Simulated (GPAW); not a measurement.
# Does TiZn15Te16 (ZnTe32 Ti1) carry moments in GPAW?, part 2 of 2

Aim: find out whether TiZn15Te16 (ZnTe32 Ti1) carries moments when they start parallel, and what they gain.

GPAW 26.7.0; PBE; plane waves with GPAW's PAW setups, scalar-relativistic.

So far. Step 2 (Run 1 (ferro +)): After 27 cycles the largest moment stands at 1.19 μB.

## 3. Run 2 (no spin polarisation)

A run without seeds gives the energy of the state without moments.

The input, nospin.py:

```python
import json
import numpy as np
from ase import Atoms
from ase.parallel import paropen, parprint
from gpaw import GPAW

atoms = Atoms(['Ti', 'Te', 'Zn', 'Te', 'Zn', 'Te', 'Zn', 'Te', 'Zn', 'Te', 'Zn', 'Te', 'Zn', 'Te', 'Zn', 'Te', 'Zn', 'Te', 'Zn', 'Te', 'Zn', 'Te', 'Zn', 'Te', 'Zn', 'Te', 'Zn', 'Te', 'Zn', 'Te', 'Zn', 'Te'],
    cell=[[12.208, 0.0, 0.0],
         [0.0, 12.208, 0.0],
         [0.0, 0.0, 6.104]],
    scaled_positions=[[0.0, 0.0, 0.0],
         [0.125, 0.125, 0.25],
         [0.0, 0.25, 0.5],
         [0.125, 0.375, 0.75],
         [0.25, 0.0, 0.5],
         [0.375, 0.125, 0.75],
         [0.25, 0.25, 0.0],
         [0.375, 0.375, 0.25],
         [0.0, 0.5, 0.0],
         [0.125, 0.625, 0.25],
         [0.0, 0.75, 0.5],
         [0.125, 0.875, 0.75],
         [0.25, 0.5, 0.5],
         [0.375, 0.625, 0.75],
         [0.25, 0.75, 0.0],
         [0.375, 0.875, 0.25],
         [0.5, 0.0, 0.0],
         [0.625, 0.125, 0.25],
         [0.5, 0.25, 0.5],
         [0.625, 0.375, 0.75],
         [0.75, 0.0, 0.5],
         [0.875, 0.125, 0.75],
         [0.75, 0.25, 0.0],
         [0.875, 0.375, 0.25],
         [0.5, 0.5, 0.0],
         [0.625, 0.625, 0.25],
         [0.5, 0.75, 0.5],
         [0.625, 0.875, 0.75],
         [0.75, 0.5, 0.5],
         [0.875, 0.625, 0.75],
         [0.75, 0.75, 0.0],
         [0.875, 0.875, 0.25]],
    pbc=True)
atoms.calc = GPAW(mode={'name': 'pw', 'ecut': 450},
    xc='PBE',
    kpts={'size': (3, 3, 5), 'gamma': True},
    occupations={'name': 'fermi-dirac', 'width': 0.05},
    convergence={'density': 1e-05, 'energy': 1e-05},
    maxiter=200,
    mixer={'name': 'pulay', 'beta': 0.05, 'nmaxold': 6, 'weight': 50},
    symmetry={'tolerance': 1e-4},
    txt='nospin.txt')
e = atoms.get_potential_energy(force_consistent=True)
res = {'free_energy': e, 'energy_sigma0': atoms.get_potential_energy(), 'fermi_energy': atoms.calc.get_fermi_level()}
parprint(f'free energy: {e:.6f} eV')
atoms.calc.write('nospin.gpw')
with paropen('results.json', 'w') as f:
    json.dump(res, f)
```

The run is started by

```
OMP_NUM_THREADS=1 mpirun -n 4 gpaw python nospin.py > nospin.log
```

Numbers of over 12 decimals in the logs are rounded to 6 here.

Log:

```text
free energy: -89.075236 eV

--- nospin.txt ---
Input parameters:
  mode=PW(ecut=450),
  convergence={'density': 1e-05, 'energy': 1e-05},
  kpts=MonkhorstPack(size=(3, 3, 5), gamma=True),
  maxiter=200,
  mixer=Pulay(name='pulay', nmaxold=6, beta=0.05, weight=50, sigma=0.015, g_ss=None),
  occupations=Occupations(name='fermi-dirac', width=0.05),
  symmetry=Symmetry(tolerance=0.0001),
  xc=XC(name='PBE')

Diagonalizing LCAO Hamiltonian
Converting LCAO to pw mode
        .-----------------------------.
       /|                             |
      / |                             |
     /  |  Te             Te          |
    /   |        Te             Te    |
   /  Zn|            Zn               |
  /    Te         Te  Te         Te   |
 *      .---Zn-------------Zn---------.
 |     / Te  Te         Te  Te       /
 | Zn /       Zn  Zn         Zn     /
 |   Zn  Zn    Te  Zn   Zn    Te   /
 |  / Te             Te           /
 | /      Zn             Zn      /
 |/                             /
 Ti-------------Zn-------------*

Atoms  # Å, Bohr magnetons
|    | symbol |         x |         y |        z |    initial magnetic moments |
|----|--------|-----------|-----------|----------|-----------------------------|
|  0 |     Ti |  0.000000 |  0.000000 | 0.000000 | ( 0.0000,  0.0000,  0.0000) |
|  1 |     Te |  1.526000 |  1.526000 | 1.526000 | ( 0.0000,  0.0000,  0.0000) |
|  2 |     Zn |  0.000000 |  3.052000 | 3.052000 | ( 0.0000,  0.0000,  0.0000) |
|  3 |     Te |  1.526000 |  4.578000 | 4.578000 | ( 0.0000,  0.0000,  0.0000) |
|  4 |     Zn |  3.052000 |  0.000000 | 3.052000 | ( 0.0000,  0.0000,  0.0000) |
|  5 |     Te |  4.578000 |  1.526000 | 4.578000 | ( 0.0000,  0.0000,  0.0000) |
|  6 |     Zn |  3.052000 |  3.052000 | 0.000000 | ( 0.0000,  0.0000,  0.0000) |
|  7 |     Te |  4.578000 |  4.578000 | 1.526000 | ( 0.0000,  0.0000,  0.0000) |
|  8 |     Zn |  0.000000 |  6.104000 | 0.000000 | ( 0.0000,  0.0000,  0.0000) |
|  9 |     Te |  1.526000 |  7.630000 | 1.526000 | ( 0.0000,  0.0000,  0.0000) |
| 10 |     Zn |  0.000000 |  9.156000 | 3.052000 | ( 0.0000,  0.0000,  0.0000) |
| 11 |     Te |  1.526000 | 10.682000 | 4.578000 | ( 0.0000,  0.0000,  0.0000) |
| 12 |     Zn |  3.052000 |  6.104000 | 3.052000 | ( 0.0000,  0.0000,  0.0000) |
| 13 |     Te |  4.578000 |  7.630000 | 4.578000 | ( 0.0000,  0.0000,  0.0000) |
| 14 |     Zn |  3.052000 |  9.156000 | 0.000000 | ( 0.0000,  0.0000,  0.0000) |
| 15 |     Te |  4.578000 | 10.682000 | 1.526000 | ( 0.0000,  0.0000,  0.0000) |
| 16 |     Zn |  6.104000 |  0.000000 | 0.000000 | ( 0.0000,  0.0000,  0.0000) |
| 17 |     Te |  7.630000 |  1.526000 | 1.526000 | ( 0.0000,  0.0000,  0.0000) |
| 18 |     Zn |  6.104000 |  3.052000 | 3.052000 | ( 0.0000,  0.0000,  0.0000) |
| 19 |     Te |  7.630000 |  4.578000 | 4.578000 | ( 0.0000,  0.0000,  0.0000) |
| 20 |     Zn |  9.156000 |  0.000000 | 3.052000 | ( 0.0000,  0.0000,  0.0000) |
| 21 |     Te | 10.682000 |  1.526000 | 4.578000 | ( 0.0000,  0.0000,  0.0000) |
| 22 |     Zn |  9.156000 |  3.052000 | 0.000000 | ( 0.0000,  0.0000,  0.0000) |
| 23 |     Te | 10.682000 |  4.578000 | 1.526000 | ( 0.0000,  0.0000,  0.0000) |
| 24 |     Zn |  6.104000 |  6.104000 | 0.000000 | ( 0.0000,  0.0000,  0.0000) |
| 25 |     Te |  7.630000 |  7.630000 | 1.526000 | ( 0.0000,  0.0000,  0.0000) |
| 26 |     Zn |  6.104000 |  9.156000 | 3.052000 | ( 0.0000,  0.0000,  0.0000) |
| 27 |     Te |  7.630000 | 10.682000 | 4.578000 | ( 0.0000,  0.0000,  0.0000) |
| 28 |     Zn |  9.156000 |  6.104000 | 3.052000 | ( 0.0000,  0.0000,  0.0000) |
| 29 |     Te | 10.682000 |  7.630000 | 4.578000 | ( 0.0000,  0.0000,  0.0000) |
| 30 |     Zn |  9.156000 |  9.156000 | 0.000000 | ( 0.0000,  0.0000,  0.0000) |
| 31 |     Te | 10.682000 | 10.682000 | 1.526000 | ( 0.0000,  0.0000,  0.0000) |

Unit cell  # Å
| periodic |         x |         y |        z |   lengths |    angles |
|----------|-----------|-----------|----------|-----------|-----------|
|      yes | 12.208000 |  0.000000 | 0.000000 | 12.208000 | 90.000000 |
|      yes |  0.000000 | 12.208000 | 0.000000 | 12.208000 | 90.000000 |
|      yes |  0.000000 |  0.000000 | 6.104000 |  6.104000 | 90.000000 |

Number of symmetries: 8

BZ-sampling:
  Number of BZ points: 45
  Number of IBZ points: 9

  Monkhorst-Pack size: [3, 3, 5]
  Monkhorst-Pack shift: [0, 0, 0]

Plane wave coefficients: 19760
Cutoff: 450.000000 eV

Spin-components: 1 (collinear spins)
Bands:           177
Projectors:      176
Spin-degeneracy: 2
Datatype:        complex128

Parallelization:
  kpt:    2
  domain: 2
  band:   1

Density:
  Valence electrons: 288.0
  Components: 1
  Grid points: [60 60 30]
  Charge: 0.0  # |e|

Potential:
  Grid points: [60 60 30]

[... setups left out ...]
Reference energy: -3712794.849017  # eV

eigensolver:
  PPCG
  Converge bands: occupied
  niter=2

density mixing:
  Pulay-Mixer
  Linear mixing parameters: 0.05
  Old densities: 6
  Fourier metric: weight=50, sigma=0.015

occupation numbers:
  Fermi-Dirac:
    width: 0.0500  # eV

poisson solver:
  ecut: 3600.000000  # eV

xc functional:
  name: PBE with 2 nearest neighbor stencil

convergence criteria:
- Maximum integral of absolute [dens]ity change: 1e-05 electrons / valence electron
- Maximum [total energy] change in last 3 cyles: 1e-05 eV / valence electron
- Maximum integral of absolute [eigenst]ate change: 4e-08 eV^2 / valence electron
maximum number of iterations: 200

SCF iterations
|iter     |      energy | eigst |  dens |
|---------|-------------|-------|-------|
|iter:   1|       0s |  -91.407604 | +1.26 |       |
|iter:   2|      26s |  -90.663984 | +0.29 | -1.27 |
|iter:   3|      53s |  -89.803592 | -0.43 | -1.34 |
|iter:   4|      81s |  -89.028501 | -0.67 | -1.40 |
|iter:   5|     107s |  -89.025477 | -0.92 | -1.56 |
|iter:   6|     134s |  -89.000162 | -1.70 | -1.67 |
|iter:   7|     161s |  -89.049842 | -1.40 | -1.90 |
|iter:   8|     188s |  -89.025213 | -1.81 | -2.27 |
|iter:   9|     214s |  -89.033406 | -2.28 | -2.32 |
|iter:  10|     241s |  -89.033696 | -2.66 | -2.76 |
|iter:  11|     268s |  -89.032215c| -2.85 | -2.91 |
|iter:  12|     295s |  -89.032361c| -3.50 | -3.34 |
|iter:  13|     322s |  -89.032437c| -3.90 | -3.37 |
|iter:  14|     349s |  -89.032577c| -3.99 | -3.44 |
|iter:  15|     376s |  -89.032608c| -4.43 | -3.68 |
|iter:  16|     403s |  -89.032663c| -4.50 | -3.74 |
|iter:  17|     430s |  -89.032678c| -4.93 | -4.04 |
|iter:  18|     457s |  -89.032715c| -4.90 | -4.08 |
|iter:  19|     483s |  -89.032710c| -5.33 | -4.18 |
|iter:  20|     510s |  -89.032708c| -5.67 | -4.42 |
|iter:  21|     537s |  -89.032712c| -6.01 | -4.61 |
|iter:  22|     564s |  -89.032714c| -6.31 | -4.80 |
|iter:  23|     591s |  -89.032714c| -6.66 | -4.83 |
|iter:  24|     615s |  -89.032713c| -6.72 | -4.86 |
|iter:  25|     631s |  -89.032715c| -7.50c| -5.02c|

Converged in 25 steps
Energy contributions relative to reference atoms: (reference = -3712794.849017)

Energy contributions:
  Kinetic:         215.974798
  Coulomb:        -187.889340
  Zero:              2.280740
  External:          0.000000
  Xc:             -119.356392
  Entropy:          -0.085042
  Spinorbit:         0.000000
  ----------------------------
  Free energy:     -89.075236
  Extrapolated:    -89.032715

dipole moment: (-108.348653, -108.348653, -100.638201)  # |e|*Ang

Fermi level: 5.460
Eigenvalues  # (at kpt = [0.000, 0.000, 0.000])
| band index |      eig [eV] | occ [0-2] |
|------------|---------------|-----------|
|          0 |       -51.993 |     2.000 |
|        ... |               |           |
|        138 |         3.057 |     2.000 |
|        139 |         3.121 |     2.000 |
|        140 |         3.878 |     2.000 |
|        141 |         3.893 |     2.000 |
|        142 |         3.893 |     2.000 |
|        143 |         5.220 |     1.984 |
|        144 |         5.274 |     1.953 |
|        145 |         5.413 |     1.440 |
|        146 |         5.923 |     0.000 |
|        147 |         6.006 |     0.000 |
|        148 |         6.006 |     0.000 |
|        149 |         6.471 |     0.000 |
|        150 |         6.559 |     0.000 |
|        151 |         6.650 |     0.000 |
|        152 |         6.650 |     0.000 |
|        153 |         6.651 |     0.000 |
|        ... |               |           |
|        176 |         9.198 |     0.000 |

No gap
No difference between direct/indirect transitions
```

The job ended after 11 min (4 MPI ranks of Arm Neoverse V1, shared host; peak memory 2.1 GiB).

This step gave:

```yaml
final_state: non-magnetic (no spin polarisation)
```

It lies 437 meV a seeded atom over the first start.

## 4. The states side by side

These are free energies at a smearing of 0.05 eV, so its entropy term is in the differences. They are divided by the number of seeded atoms, so that cells of unlike size compare.

Orders:

```
               start    final state  typed order kept  energy over the lowest (meV a seeded atom)  largest site moment (μB)  net moment (μB a primitive cell)  mesh matched  CPU time (s)
             ferro +  ferromagnetic               yes                                           0                     1.187                             1.988           yes          6018
no spin polarisation   non-magnetic                 -                                       437.2                         0                                 0           yes          2686
```

## 5. Summary of results

```json
{
 "lower run": "with moments",
 "largest site moment": "1.19 μB",
 "energy gained by spin polarisation": "437 meV a seeded atom"
}
```

The crystal holds moments, up to 1.19 μB, and gains 437 meV a seeded atom by them. No antiferromagnetic order was tried, so the session says nothing on how the moments order.

[Logs and program files are shortened in this print: banners, set-up blocks, solver, clock and traceback lines can be left out without a mark of their own.]

[Logs are printed without paths, hosts, clocks, repeated set-up lines and the standing remarks that a program may print on its own settings, such as how far it seeks lower states.]

[Hosts, paths, dates, database ids (printed as entryN), source tags and the programs' standing remarks are cut or masked in the printed files.]

[Where a cell is said to come from a database of computed structures, the database is the Materials Project.]
